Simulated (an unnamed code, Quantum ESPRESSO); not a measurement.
# Screening and band shifts of Ti2NCl2 MXene, 1 layer, part 7 of 7

How does Ti2NCl2 MXene, 1 layer respond to a gate-like field without added charge?

Quantum ESPRESSO 7.5; plane-wave DFT, vdW-DF-cx, GBRV ultrasoft pseudopotentials made under PBE; geometry and cross-check by the unnamed code with PAW datasets.

So far. Step 14 (Valence density): The density integrates to 43.000 electrons, as the 43 of the input ask. Step 19 (Cross-check with the unnamed code: field 0.1 V/Å): At 0.1 V/Å the unnamed code's dipole is 0.0338 e Å against 0.0340 from pw.x, under another functional.

## Step 23: Ground state, with ecutwfc = 14 and ecutrho = 56

One more run, with a changed input.

The input, f1.bad.in:

```
&control
  prefix = 'f1.bad'
  outdir = './out'
  pseudo_dir = './pseudo'
  calculation = 'scf'
  tprnfor = .true.
  tefield = .true.
  dipfield = .true.
/
&system
  ibrav = 0
  nat = 5
  ntyp = 3
  ecutwfc = 14
  ecutrho = 56
  input_dft = 'vdw-df-cx'
  occupations = 'smearing'
  smearing = 'fd'
  degauss = 0.004
  edir = 3
  emaxpos = 0.97
  eopreg = 0.04
  eamp = 0.00194469
/
&electrons
  conv_thr = 1e-09
  mixing_beta = 0.4
  electron_maxstep = 75
  mixing_mode = 'plain'
/
ATOMIC_SPECIES
  Cl  35.4500  cl_pbe_v1.4.uspp.F.UPF
  Ti  47.8670  ti_pbe_v1.4.uspp.F.UPF
  N   14.0070  n_pbe_v1.2.uspp.F.UPF
CELL_PARAMETERS angstrom
  3.23399195550872 0.00000000000000 0.00000000000000
  -1.61699597775436 2.80071918910506 0.00000000000000
  0.00000000000000 0.00000000000000 22.85066623300000
ATOMIC_POSITIONS crystal
  Cl  0.333333333333 0.666666666667 0.381890484017
  Ti  0.666666666667 0.333333333333 0.455505861667
  N   0.000000000000 0.000000000000 0.500000001297
  Ti  0.333333333333 0.666666666667 0.544494138624
  Cl  0.666666666667 0.333333333333 0.618109514396
K_POINTS automatic
  12 12 1 0 0 0
```

Run with:

```
OMP_NUM_THREADS=1 mpirun -n 4 pw.x -nk 4 -in f1.bad.in > f1.bad.out
```

Output:

```text
[banner, memory and clock lines left out]
Program PWSCF v.7.5 starts

          URL

     Presently no symmetry can be used with electric field

     IMPORTANT: XC functional enforced from input :
     Exchange-correlation= VDW-DF-CX
                           (   1   4  27   0   1   0   0)
     Any further DFT definition will be discarded
     Please, verify this is what you really want

     G-vector sticks info

     bravais-lattice index     =            0
     lattice parameter (alat)  =       6.1114  a.u.
     unit-cell volume          =    1396.7027 (a.u.)^3
     number of atoms/cell      =            5
     number of atomic types    =            3
     number of electrons       =        43.00
     number of Kohn-Sham states=           26
     kinetic-energy cutoff     =      14.0000  Ry
     charge density cutoff     =      56.0000  Ry
     scf convergence threshold =      1.0E-09
     mixing beta               =       0.4000
     number of iterations used =            8  plain     mixing
     Exchange-correlation= VDW-DF-CX
                           (   1   4  27   0   1   0   0)

     celldm(1)=   6.111359  celldm(2)=   0.000000  celldm(3)=   0.000000
     celldm(4)=   0.000000  celldm(5)=   0.000000  celldm(6)=   0.000000

     crystal axes: (cart. coord. in units of alat)
               a(1) = (   1.000000   0.000000   0.000000 )
               a(2) = (  -0.500000   0.866025   0.000000 )
               a(3) = (   0.000000   0.000000   7.065777 )

     reciprocal axes: (cart. coord. in units 2 pi/alat)
               b(1) = (  1.000000  0.577350 -0.000000 )
               b(2) = (  0.000000  1.154701  0.000000 )
               b(3) = (  0.000000 -0.000000  0.141527 )

     PseudoPot. # 1 for Cl read from file:
     ./pseudo/cl_pbe_v1.4.uspp.F.UPF
     Pseudo is Ultrasoft + core correction, Zval =  7.0
     Generated by new atomic code, or converted to UPF format
     Using radial grid of  909 points,  6 beta functions with:
                l(1) =   0
                l(2) =   0
                l(3) =   1
                l(4) =   1
                l(5) =   2
                l(6) =   2
     Q(r) pseudized with  8 coefficients,  rinner =    1.300   1.300   1.300
                                                       1.300   1.300

     PseudoPot. # 2 for Ti read from file:
     ./pseudo/ti_pbe_v1.4.uspp.F.UPF
     Pseudo is Ultrasoft + core correction, Zval = 12.0
     Generated by new atomic code, or converted to UPF format
     Using radial grid of  851 points,  6 beta functions with:
                l(1) =   0
                l(2) =   0
                l(3) =   1
                l(4) =   1
                l(5) =   2
                l(6) =   2
     Q(r) pseudized with  6 coefficients,  rinner =    1.000   1.000   1.000
[...]
Adding external electric field

     Computed dipole along edir(3) :
        Dipole                0.1229 Ry au,          0.3125 Debye
        Dipole field          0.0011 Ry au,

        E field amplitude [Ha a.u.]:  1.9447E-03
        Potential amp.        0.0695 Ry
        Total length         41.4542 bohr

     total energy              =    -323.15644052 Ry
     estimated scf accuracy    <       0.00000021 Ry

     iteration # 72     ecut=    14.00 Ry     beta= 0.40
     Davidson diagonalization with overlap
     ethr =  1.77E-10,  avg # of iterations =  5.8

     negative rho (up, down):  3.158E-01 0.000E+00

     Adding external electric field

     Computed dipole along edir(3) :
        Dipole                0.1229 Ry au,          0.3125 Debye
        Dipole field          0.0011 Ry au,

        E field amplitude [Ha a.u.]:  1.9447E-03
        Potential amp.        0.0695 Ry
        Total length         41.4542 bohr

     total energy              =    -323.15644020 Ry
     estimated scf accuracy    <       0.00000049 Ry

     iteration # 73     ecut=    14.00 Ry     beta= 0.40
     Davidson diagonalization with overlap
     ethr =  1.77E-10,  avg # of iterations =  5.2

     negative rho (up, down):  3.158E-01 0.000E+00

     Adding external electric field

     Computed dipole along edir(3) :
        Dipole                0.1229 Ry au,          0.3124 Debye
        Dipole field          0.0011 Ry au,

        E field amplitude [Ha a.u.]:  1.9447E-03
        Potential amp.        0.0695 Ry
        Total length         41.4542 bohr

     total energy              =    -323.15643985 Ry
     estimated scf accuracy    <       0.00000034 Ry

     iteration # 74     ecut=    14.00 Ry     beta= 0.40
     Davidson diagonalization with overlap
     ethr =  1.77E-10,  avg # of iterations =  5.7

     negative rho (up, down):  3.158E-01 0.000E+00

     Adding external electric field

     Computed dipole along edir(3) :
        Dipole                0.1229 Ry au,          0.3124 Debye
        Dipole field          0.0011 Ry au,

        E field amplitude [Ha a.u.]:  1.9447E-03
        Potential amp.        0.0695 Ry
        Total length         41.4542 bohr

     total energy              =    -323.15643937 Ry
     estimated scf accuracy    <       0.00000029 Ry

     iteration # 75     ecut=    14.00 Ry     beta= 0.40
     Davidson diagonalization with overlap
     ethr =  1.77E-10,  avg # of iterations =  5.7

     negative rho (up, down):  3.158E-01 0.000E+00

     Adding external electric field

     Computed dipole along edir(3) :
        Dipole                0.1230 Ry au,          0.3125 Debye
        Dipole field          0.0011 Ry au,

        E field amplitude [Ha a.u.]:  1.9447E-03
        Potential amp.        0.0695 Ry
        Total length         41.4542 bohr

     total energy              =    -323.15643961 Ry
     estimated scf accuracy    <       0.00000018 Ry

     End of self-consistent calculation

     convergence NOT achieved after  75 iterations: stopping

     XML data file, charge density

Note: The following floating-point exceptions are signalling: IEEE_UNDERFLOW_FLAG
Note: The following floating-point exceptions are signalling: IEEE_UNDERFLOW_FLAG
Note: The following floating-point exceptions are signalling: IEEE_UNDERFLOW_FLAG
Note: The following floating-point exceptions are signalling: IEEE_UNDERFLOW_FLAG
```

Hardware: 4 MPI ranks of Arm Neoverse V1, shared host.

The run ended without convergence. The estimated SCF accuracy went from 3.75 Ry in the first cycle kept to 8e-08 Ry at best and 1.8e-07 Ry in the last. The change made on purpose: a cutoff far too low.

More iterations help only where the error still falls; otherwise the mixing, the start or the set-up has to change.

## Step 24: A check by hand

α = Δp/E = (0.03402 − (0.00000)) e Å / 0.1 V/Å = 0.3402 e Å²/V; times e/(4πε₀) = 14.40 V Å this is 4.899 Å³. With A = 9.058 Å², 4πα/A = 6.796 Å.

## Step 25: Outcome

| Item | Value |
| --- | --- |
| polarisability along the normal, a cell | 4.90 Å³ |
| sheet polarisability 4πα/A | 6.80 Å |
| dipole without a field | 0 e·Å |

The sheet answers a field with a polarisability of 4.90 Å³ a cell, or 4πα/A = 6.80 Å (vdW-DF-cx, GBRV ultrasoft (made under PBE)). In pw.x the dipole follows the field linearly over the range tried. A perfect conductor 6.80 Å thick would screen alike; the outer atoms lie 5.40 Å apart. At 0.1 V/Å the sheet takes 0.680 eV off the potential drop. Quantum ESPRESSO and the unnamed code give 4.899 and 4.874 Å³ for the polarisability (pw.x from 0 and 0.1 V/Å, the unnamed code from ±0.1 V/Å, under PBE), which agree. The ions stay at their zero-field places, so this is the electrons' response alone. Without a field the sheet has no gap. The runs have no spin polarisation although the electron count is odd.

[Logs are printed without paths, hosts, clocks, repeated set-up lines and the standing remarks that a program may print on its own settings, such as how far it seeks lower states.]

[Hosts, paths, dates, database ids (printed as entryN), source tags and the programs' standing remarks are cut or masked in the printed files.]

[Maps of the electrostatic potential energy from the unnamed code leave out the sawtooth potential of an applied field or a dipole correction, so their vacuum need not be flat; planar profiles and work functions include it.]
